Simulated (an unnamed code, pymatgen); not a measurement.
# What cell gives these lines?

Radiation: Co Kα (mean) X-rays, λ = 1.79026 Å. One phase. It contains Ge and Be.

Simulated with pymatgen: kinematic powder X-ray diffraction, neutral independent atoms without anomalous dispersion, Lorentz-polarisation factor of an unpolarised beam without monochromator; no thermal factor. In this Laue class inequivalent planes fall at the same angle; a line is named by one strong member, which may differ between radiations. Listed are lines of intensity 1 or more between 10° and 80°.

```tsv
2θ (°)	I
32.518	100.0
35.203	27.4
38.532	69.7
42.562	2.4
52.076	3.0
53.798	42.5
57.424	31.9
64.287	14.8
65.936	27.6
68.105	13.5
69.174	10.2
74.427	2.9
75.591	1.4
79.680	1.7
```

Q: What are the crystal system, the lattice parameters and the possible space groups?

The lines index on hexagonal axes, where 1/d² = 4(h² + hk + k²)/(3a²) + l²/c². Least squares over the listed lines gives 4/(3a²) = 0.085150 and 1/c² = 0.003170 Å⁻².

| 2θ (°) | 1/d² obs | hkl | 1/d² calc |
| --- | --- | --- | --- |
| 32.518 | 0.09783 | 012 | 0.09783 |
| 35.203 | 0.11412 | 006 | 0.11412 |
| 38.532 | 0.13587 | 104 | 0.13587 |
| 42.562 | 0.16440 | 015 | 0.16440 |
| 52.076 | 0.24049 | 107 | 0.24049 |
| 53.798 | 0.25545 | 110 | 0.25545 |
| 57.424 | 0.28804 | 018 | 0.28804 |
| 64.287 | 0.35328 | 202 | 0.35328 |
| 65.936 | 0.36957 | 116 | 0.36957 |
| 68.105 | 0.39132 | 024 | 0.39132 |
| 69.174 | 0.40216 | 1 0 10 | 0.40216 |
| 74.427 | 0.45649 | 0 0 12 | 0.45649 |
| 75.591 | 0.46874 | 0 1 11 | 0.46873 |
| 79.680 | 0.51223 | 119 | 0.51223 |

Cell: a = 3.9571 Å, c = 17.7608 Å; volume 240.8 Å³.

All indices obey -h+k+l=3n, so the lattice is rhombohedrally centred (R). The space group sets no further condition on zones or rows. Absences alone leave R3, R-3, R32, R3m and R-3m; intensities must choose among them.

The lines alone don't give the cell's content. In the model, 3 formula units of Be5Ge2 fill the cell, 11.5 Å³ a site, density 3.94 g/cm³.

The structure behind the pattern is Be₅Ge₂ in R3m (no. 160):

```
site  atom    x    y       z
  3a    Ge  1/3  2/3  0.1585
  3a    Ge    0    0  0.0035
  3a    Be  1/3  2/3  0.2892
  3a    Be    0    0  0.1324
  3a    Be  2/3  1/3  0.2059
  3a    Be    0    0  0.2590
  3a    Be  2/3  1/3  0.0818
```

A made-up structure: cell and coordinates come from a r2SCAN relaxation of a made-up starting structure.

What the underlying runs cost (Be5Ge2), all on 4 threads of AMD EPYC 9B45 (Zen 5), shared host:

| program | run | level | atoms | k-mesh | cutoff | wall time |
| --- | --- | --- | --- | --- | --- | --- |
| pymatgen | X-ray powder pattern | – | – | – | – | 0.93 s |
| unnamed code | cell relaxation | r2SCAN | 7 | 8×8×8 | 500 eV | 18 s |

[Logs are printed without paths, hosts, clocks, repeated set-up lines and the standing remarks that a program may print on its own settings, such as how far it seeks lower states.]

[A formula made up here can match a known compound.]
